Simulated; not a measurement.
# Al(100) / 1 layer Rh(100) / Al(100): resistance against film thickness

Aim: what a thin film of another metal adds to the resistance, first Al(100) / 1 layer Rh(100) / Al(100).

Program: an electronic-structure code. Level of theory: plane-wave DFT, PBE, PAW files; ballistic transport by layer matching (Landauer), zero bias; PAW set soft_1, in the first sound run; inputs show where later runs differ. Results are calculated unless marked as measured.

### Step 1. The starting structure

The cell holds 10 atoms: 9 Al and 1 Rh. Its edges and angles: a = 2.862 Å, b = 2.862 Å, c = 19.894 Å, α = 90.0°, β = 90.0°, γ = 90.0°. It derives from Al and Rh. Regions: lead, 9 atoms (9 Al); films, 1 atom (1 Rh). The structure is stacked along c, and the current runs across the ab planes.

### Step 2. With 1 layer

The film is laid into the lead at the lead's in-plane lattice, and the cell closes on the lead's own image. The mesh across the current, 26×26, is finer than the density's, because channels open and close sharply across the zone. Energies from -1 to 1 eV in steps of 0.036 eV cover the slope of the Fermi function at 300 K, so the program can form a conductance.

The input, input.yaml:

```yaml
crystal:
  lattice:
    - [2.862347037, 0.0, 0.0]
    - [0.0, 2.862347037, 0.0]
    - [0.0, 0.0, 19.8943160072]
  atoms:
    - { symbol: Al, position: [0.0, 0.0, 0.0508684239] }
    - { symbol: Al, position: [0.5, 0.5, 0.1526052717] }
    - { symbol: Al, position: [0.0, 0.0, 0.2543421195] }
    - { symbol: Al, position: [0.5, 0.5, 0.3560789674] }
    - { symbol: Rh, position: [0.0, 0.0, 0.4491315761] }
    - { symbol: Al, position: [0.5, 0.5, 0.5421841848] }
    - { symbol: Al, position: [0.0, 0.0, 0.6439210326] }
    - { symbol: Al, position: [0.5, 0.5, 0.7456578805] }
    - { symbol: Al, position: [0.0, 0.0, 0.8473947283] }
    - { symbol: Al, position: [0.5, 0.5, 0.9491315761] }
kpoints:
  mp_grid: { grid: [13, 13, 2] }
hamiltonian:
  xc: pbe
  pseudopotentials: { kind: paw, paw: { folder: soft_1 } }
scf:
  occupations: { method: fermi_dirac, width: 0.1 }
output:
  transmission: { leads: [[0, 1]], kmesh: [26, 26], e_range: [-1.0, 1.0], de: 0.036 }
  write_potential: true
  write_density: true
  volumetric_format: npy
  elf: true
```

Command:

```sh
$ dft run input.yaml --threads 4 --pin off --max-ram 8192MiB --backend cpu --events-out ev --progress --plain --runs-dir out
```

Numbers of over 12 decimals in the logs are rounded to 6 here.

What it wrote:

```text
Engine: dft, x86_64-unknown-linux-gnu
Pseudopotentials: kind: paw
Pseudopotential: Al, paw, valence charge 3, recommended cutoff 420 eV (normal), soft_1/Al.paw
Pseudopotential: Rh, paw, valence charge 17, recommended cutoff 420 eV (normal), soft_1/Rh.paw
Functional definition: PBE
  parameter kappa = 0.804
  parameter beta = 0.066725
  exchange = pbe_x(kappa = kappa, mu = beta*pi^2/3)
  correlation = pbe_c(beta = beta)
Crystal: 10 atoms, lattice volume = 162.995 Å³
Basis set: ecut = 420 eV, 3167 PW (Γ)
Bands: 32, of which v1, the nominal top of the filled ones, is band 22 counted from 1 (21 counted from 0)
Symmetry: 16 space group operations
Space group: P4/mmm (ITA 123), of the structure as read, at distance tolerance 5.5e-5 Å
k-points: 56 of 338
Non-local potential: Al, projectors of the file, l = 0: 2, l = 1: 2, l = 2: 1
Non-local potential: Rh, projectors of the file, l = 0: 3, l = 1: 2, l = 2: 2, l = 3: 1
PAW form: soft (Blöchl's): semilocal exchange-correlation on the pseudo side does not see the compensation charge
PAW one-centre angular grid: Al, 110 points (default); XC on 64 Gauss nodes
PAW one-centre angular grid: Rh, 590 points (default); XC on 64 Gauss nodes
Initial density: superposition of atomic densities (chi_scale 0.1, normalization cell, long waves of neutral atoms (reshape's long-wave potential 5.57 eV rms, cloud 2.63 Å wide))
Initial wavefunctions: pseudopotential atomic-orbital guess
Functional: x = pbe(κ = 0.804, μ = 0.219515), c = pbe(β = 0.066725)
SCF iter   1: F=—  HF=-11251.132665 eV  |F-HF|=—  |Δ(HF+E_count)|=         —  Δρ=1.83e-1  dr2=3.72e2  ethr=3.10e-3  ⟨swp⟩=7.2  Hψ=8817  notcnv=0
preconditioner: auto → Kerker (q_TF=auto, 2.193 Å⁻¹)  [metal: Δε(μ)=0.012 eV  Ē_g=6.533 eV  σ=0.100 eV  W_gap=0.03  n_scr=12 (ndim 8)  ℏωp=17.5 eV  f_vac=0.000  D(μ)=5.13/eV (n_scr^D=34)]
SCF iter   2: F=—  HF=-11242.880163 eV  |F-HF|=—  |Δ(HF+E_count)|=    8.25e0  Δρ=4.83e-2  dr2=2.34e1  ethr=3.10e-3  ⟨swp⟩=3.4  Hψ=4492  notcnv=0  defer=26
SCF iter   3: F=—  HF=-11242.226732 eV  |F-HF|=—  |Δ(HF+E_count)|=   6.53e-1  Δρ=1.28e-2  dr2=8.86e-1  ethr=3.10e-3  ⟨swp⟩=2.5  Hψ=3170  notcnv=0  defer=35
SCF iter   4: F=—  HF=-11242.163636 eV  |F-HF|=—  |Δ(HF+E_count)|=   6.31e-2  Δρ=6.11e-3  dr2=9.67e-2  ethr=2.01e-3  ⟨swp⟩=1.9  Hψ=2103  notcnv=0  defer=40
SCF iter   5: F=—  HF=-11242.155129 eV  |F-HF|=—  |Δ(HF+E_count)|=   8.51e-3  Δρ=1.25e-3  dr2=1.23e-2  ethr=2.20e-4  ⟨swp⟩=1.2  Hψ=1998  notcnv=0  defer=49
SCF iter   6: F=—  HF=-11242.154479 eV  |F-HF|=—  |Δ(HF+E_count)|=   6.50e-4  Δρ=3.52e-4  dr2=1.07e-3  ethr=2.79e-5  ⟨swp⟩=1.0  Hψ=1854  notcnv=0  defer=51
SCF iter   7: F=—  HF=-11242.154434 eV  |F-HF|=—  |Δ(HF+E_count)|=   4.51e-5  Δρ=1.33e-4  dr2=2.46e-4  ethr=2.44e-6  ⟨swp⟩=1.1  Hψ=1735  notcnv=0  defer=51
SCF iter   8: F=—  HF=-11242.154422 eV  |F-HF|=—  |Δ(HF+E_count)|=   1.16e-5  Δρ=4.55e-5  dr2=4.73e-5  ethr=5.60e-7  ⟨swp⟩=1.0  Hψ=1729  notcnv=0  defer=51
SCF iter   9: F=—  HF=-11242.154422 eV  |F-HF|=—  |Δ(HF+E_count)|=   6.87e-8  Δρ=1.65e-5  dr2=7.60e-6  ethr=1.08e-7  ⟨swp⟩=1.0  Hψ=1736  notcnv=0  defer=52
SCF iter  10: F=-11242.154422 eV  HF=-11242.154422 eV  |F-HF|=8.14e-8  |Δ(HF+E_count)|=   1.91e-7  Δρ=2.12e-6  dr2=8.38e-8  ethr=2.27e-10  ⟨swp⟩=6.7  Hψ=6235  notcnv=0
SCF 1 converged in 10 iterations: F = -11242.154422 eV  dr2 = 8.38e-8
  greatest PAW one-centre occupation: 1.000 electrons in one spin orbital (limit 2), on the Rh atom at site 4 (counted from 0), in its partial waves of l = 0
transmission: 275 of 2730 steps passed
transmission: 546 of 2730 steps passed
[...]
transmission: 2730 of 2730 steps passed
SCF converged after 10 iterations
Free energy (F): -11242.154422 eV
Harris-Foulkes:  -11242.154422 eV  (|F-HF|=8.14e-8)
Internal energy: -11242.010752 eV  (E = F + TS)
E sigma→0 (E₀):  -11242.082587 eV
Entropy (-TS):   -0.143670 eV (-14.367 meV/atom)
Fermi energy:    8.995658 eV
--- Per-component energies (eV) ---
  E_band       = -176.192436
  E_kinetic    = 738.726936
  E_local      = -8392.380993  (includes V_loc(G=0)·N_el)
  E_nonlocal   = 388.213171
  E_hartree    = 3962.250291
  E_xc         = -540.310481
  E_vxc        = -514.898318  (∫ρ·V_xc dr)
  E_paw        = -7828.059421  (= ΣΔE_a)
  E_vpaw       = -320.388371  (= ΣTr[D̂ρ^β])
  E_aug_tail   = 0.000212  (compensation charges beyond the density's cutoff)
  E_ewald      = 429.549532
  E_smearing   = -0.143670  (= −TS)
  E_closure    = -0.000000  (closes the sum)
  Σ components = -11242.154422   (vs F -11242.154422, Δ=0.00e0)
--- Band table (eV; the first three rows and the last of 56) ---
  k-point 0: bands = [... 18 lower, 8.7615, 8.9109, 11.3060, 12.5500, 14.3450, 14.6102, 14.6758, 14.6758, ... 6 higher]
  k-point 1: bands = [... 18 lower, 8.9109, 9.2522, 10.5676, 13.4714, 14.3337, 14.6558, 14.6779, 14.6912, ... 6 higher]
  k-point 2: bands = [... 18 lower, 8.8166, 8.8448, 11.4316, 12.4996, 12.6213, 12.8120, 13.2378, 13.9436, ... 6 higher]
  k-point 55: bands = [... 18 lower, 8.0490, 8.3576, 8.3921, 8.4495, 8.8009, 8.9191, 9.0102, 9.1357, ... 6 higher]
--- Transmission ---
  basis      : 69 plane waves across, 26 finite elements along
  points     : 105, standing for a mesh of 26 x 26
  filling    : by the input's occupations and mesh, since the crystals that have channels conduct as metals do. If one of these is a semiconductor, that mesh has misplaced its level
  energies   : 56 from -1.000000 to 0.980000 eV about the Fermi level, 0.036000 eV apart; the leads are filled to 0.000000 eV, and channels, transmission and decay are at 0.008000 eV
  crystal 0  : Al1, at the sites [0, 1], period 2.0240 Å, over 18.22 Å; its Hamiltonian steps by up to 33.8 meV: too much for a lead, lay more layers or, if its atoms are ordered, name the step of that order
    offset         : up to 0.0000 Å between an atom of the period and one for which it stands
    filled         : 16.4 meV under the level at which it is neutral
    channels       : 1.628698e0 a spin
    conductance    : 1.5314e15 S/m² at 300 K; may be off by some 0.0 % by where its bands' edges are placed, 5.4 % from the k-mesh, 0.1 % from the distance to neutral
    slowest decay  : 0.0268 /Å at (0.5000, 0.4615)
  junction   : crystal 0 to crystal 0, -0.70 to 17.17 Å
    transmission   : 7.586193e-1 a spin
    conductance    : 7.2285e14 S/m² at 300 K (6.9443e14 on every other point, 7.2217e14 on every other energy)
    error estimate : 0.1 % from the energy spacing and 0.0 % from band edges of the leads and from resonances (wavevectors taken as independent; lower de), 6.8 % from the k-mesh, 9.2 % from the steps of its leads' Hamiltonians or their offsets (lay more layers), 0.7 % from the distance to neutral
    resistance     : 7.3039e-4 Ω µm² beyond half of each lead's own
```

It took 1.9 min on 4 threads of Intel Xeon Platinum 8375C at 2.90GHz (Ice Lake), shared host; peak memory 0.71 GiB.

This step gave:

- free energy: -11242.1544 eV
- energy at zero smearing: -11242.0826 eV
- Fermi energy: 8.996 eV
- cell area: 8.193 Å²
- step of the lead's potential: 33.8 meV
- ballistic conductance of the lead: 1.53e15 S/m²
- estimated errors of the lead's conductance: 0, 5.4, 0.1 % (band edges, k-mesh, distance from neutral)
- lead conductance per cell: 1.619 G₀
- conductance of the junction: 7.23e14 S/m²
- junction conductance per cell: 0.7644 G₀
- estimated errors of the junction's conductance: 0.1, 0, 6.8, 9.2, 0.7 % (energy step, band edges, k-mesh, leads' steps, distance from neutral)
- area resistance that the stack adds (contact term taken off, spin by spin): 0.7304 fΩ m²

Per spin. Table of transmission, zone mean by energy, zero at the Fermi level:

energy (eV), transmission, zone mean and a bar from the least value:
```
   -1.000      0.905 ########################
   -0.964      0.913 #########################
   -0.892      0.944 ############################
   -0.856      0.963 ##############################
   -0.784      0.949 #############################
   -0.748      0.960 ##############################
   -0.676      0.937 ############################
   -0.640      0.928 ###########################
   -0.568      0.917 ##########################
   -0.532      0.910 #########################
   -0.460      0.881 ######################
   -0.424      0.867 #####################
   -0.352      0.829 #################
   -0.316      0.833 ##################
   -0.244      0.816 ################
   -0.208      0.810 ###############
   -0.136      0.777 ############
   -0.100      0.787 #############
   -0.028      0.780 #############
    0.008      0.759 ##########
    0.080      0.730 ########
    0.116      0.736 ########
    0.188      0.740 #########
    0.224      0.735 ########
    0.296      0.730 ########
    0.332      0.732 ########
    0.404      0.727 #######
    0.440      0.711 ######
    0.512      0.717 ######
    0.548      0.699 #####
    0.620      0.685 ###
    0.656      0.664 #
    0.728      0.654 
    0.764      0.650 
    0.836      0.672 ##
    0.872      0.675 ##
    0.944      0.695 ####
    0.980      0.694 ####
```

Per spin. The open channels, zone mean, lead by energy, zero at the Fermi level:

energy (eV), open channels, zone mean, lead and a bar from the least value:
```
   -1.000       1.54 ##
   -0.964       1.56 ####
   -0.892       1.58 ######
   -0.856       1.58 ######
   -0.784       1.55 ###
   -0.748       1.58 ######
   -0.676       1.56 ####
   -0.640       1.55 ###
   -0.568       1.55 ###
   -0.532       1.54 ##
   -0.460       1.52 
   -0.424       1.54 ##
   -0.352       1.57 #####
   -0.316       1.55 ###
   -0.244       1.56 ####
   -0.208       1.61 ########
   -0.136       1.55 ###
   -0.100       1.57 #####
   -0.028       1.62 #########
    0.008       1.63 ##########
    0.080       1.60 #######
    0.116       1.64 ###########
    0.188       1.66 #############
    0.224       1.67 ##############
    0.296       1.71 ##################
    0.332       1.75 #####################
    0.404       1.77 #######################
    0.440       1.76 ######################
    0.512       1.77 #######################
    0.548       1.76 ######################
    0.620       1.77 #######################
    0.656       1.77 #######################
    0.728       1.77 #######################
    0.764       1.76 ######################
    0.836       1.80 ##########################
    0.872       1.80 ##########################
    0.944       1.85 ##############################
    0.980       1.84 #############################
```

Transmission over k1 and k2. At 0.0080 eV from the Fermi level.

Ten even steps from '0' (0.00) to '9' (2.14):
```
09707777777655567777777079
87850666665433345666660587
80544455400122210045544450
77045440000244420000445407
77644400003311133000044467
77654000031111111300004567
87650000122211122210000567
87640001222211122221000467
87600032222111112222300067
77500312221111111222130057
66412312211110111122132146
65324111111100011111114235
65324111111000001111114235
65324111111100011111114235
66412312211110111122132146
77500312221111111222130057
87600032222111112222300067
87640001222211122221000467
87650000122211122210000567
77654000031111111300004567
77644400003311133000044467
77045440000244420000445407
80544455400122210045544450
87850666665433345666660587
09707777777655567777777079
90887778887666667888777880
```
Columns: k1 (b1) from -0.5 to 0.462; rows upwards: k2 (b2) from -0.5 to 0.462.

Open channels over k1 and k2. At 0.0080 eV from the Fermi level.

Ten even steps from '_' (0.00) to '@' (4.00):
```
__@@@@::++++++++++++++++++++++++++++++++++++++::@@@@
@@@@####::++++++++++++++++++++++++++++++++++::####@@
++::######++++++++::::::::::::::::::++++++++######::
++++::######++::::::::::::::::::::::::::++######::++
++++++++####::::::::::::::::::::::::::::::####++++++
++++++++++::::::::::++++++++++++++::::::::::++++++++
++++++++::::::::++++++++++++++++++++++::::::::++++++
++++++++::::::++::::::::::::::::::::::++::::::++++++
++++++::::::::++::::::::::::::::::::::++::::::::++++
++++++::::::++++::::::::::::::::::::::++++::::::++++
++++++::::::++++::::::::::::::::::::::++++::::::++++
++++++::::::++++::::::::::::::::::::::++++::::::++++
++++++::::::++++::::::::::::::::::::::++++::::::++++
++++++::::::++++::::::::::::::::::::::++++::::::++++
++++++::::::++++::::::::::::::::::::::++++::::::++++
++++++::::::++++::::::::::::::::::::::++++::::::++++
++++++::::::::++::::::::::::::::::::::++::::::::++++
++++++++::::::++::::::::::::::::::::::++::::::++++++
++++++++::::::::++++++++++++++++++++++::::::::++++++
++++++++++::::::::::++++++++++++++::::::::::++++++++
++++++++####::::::::::::::::::::::::::::::####++++++
++++::######++::::::::::::::::::::::::::++######::++
++::######++++++++::::::::::::::::::++++++++######::
@@@@####::++++++++++++++++++++++++++++++++++::####@@
__@@@@::++++++++++++++++++++++++++++++++++++++::@@@@
@@__@@++++++++++++++++++++++++++++++++++++++++++@@__
```
Columns: k1 (b1) from -0.5 to 0.462; rows upwards: k2 (b2) from -0.5 to 0.462.

Electrostatic potential energy in the ca plane at fractional y = 0.000, with atoms of Al and Rh within 0.2 Å of it. With pseudopotentials it is smooth inside the atoms' cores, unlike the true potential.

Ten even steps from '0' (-42 eV) to '9' (12 eV), each cell a mean:
```
76997799999868976999996000069999967986899999
86666899999876668999998411489999976667899999
98778999999988789999999877899999998788999999
99999999999999999999999999999999999999999999
99889999999998899999999988999999999889999999
97667899999986678999999644699999987678999999
86786799999867867999997100179999976876899999
77997799999769986899995000059999868996899999
```
Columns run along c (16.0 Å, from fractional 0.00 to 0.80 of the cell; values clipped at the 3rd and 97th percentile), rows up along a (2.9 Å). Atoms in or near the plane, at fractional coordinates: Al at (0.05, 0.00), Al at (0.25, 0.00), Rh at (0.45, 0.00), Al at (0.64, 0.00).

ELF in the ca plane at fractional y = 0.000, with atoms of Al and Rh within 0.2 Å of it. It is the smooth field of the valence electrons, not physical close to the nuclei.

Ten even steps from '0' (0.08) to '9' (0.73), each cell a mean:
```
62001653235630005532224799732233650003653236
86336865446773257654432466423445675237764456
88778876667787788766653222235666788778776667
77888777777777888777764322346777788877777777
78888877777778888766663222246666788887777777
87657875556786578755542344324555787568765557
74003764335750026643323688632334662015753346
61230553224621504532224899842223540512642235
```
Columns run along c (16.0 Å, from fractional 0.00 to 0.80 of the cell), rows up along a (2.9 Å). Atoms in or near the plane, at fractional coordinates: Al at (0.05, 0.00), Al at (0.25, 0.00), Rh at (0.45, 0.00), Al at (0.64, 0.00).

Valence density in the ca plane at fractional y = 0.000, with atoms of Al and Rh within 0.2 Å of it. It is the smooth field of the valence electrons, not physical close to the nuclei.

Ten steps, logarithmic in the rise over the least value, from '0' (0 e/Å³) to '9' (12 e/Å³), each cell a mean:
```
11001111001110001111124899742111110001110011
11111111111111111111113577531111111111111111
11111111111111111111112344321111111111111111
11111111111111111111111222211111111111111111
11111111111111111111111222211111111111111111
11111111111111111111112455421111111111111111
11001111011110011111124788732111111001111011
10000110001110001110125899842101110001110001
```
Columns run along c (16.0 Å, from fractional 0.00 to 0.80 of the cell), rows up along a (2.9 Å). Atoms in or near the plane, at fractional coordinates: Al at (0.05, 0.00), Al at (0.25, 0.00), Rh at (0.45, 0.00), Al at (0.64, 0.00).

The lead's potential steps by 34 meV from period to period, which the log calls too much for a lead. The program estimates the junction's conductance to 6.8 % from the k-mesh, 0.7 % from the leads' distance from neutral and 9.2 % from their steps.

By hand: 1/G − 1/G_lead = 1/0.7228 − 1/1.531 = 0.730 fΩ m² with G in 10¹⁵ S/m².

(Part 1 of 3 ends here.)

[Logs are printed without paths, hosts, clocks, repeated set-up lines and the standing remarks that a program may print on its own settings, such as how far it seeks lower states.]

[Hosts, paths, dates, database ids (printed as entryN), source tags and the programs' standing remarks are cut or masked in the printed files.]
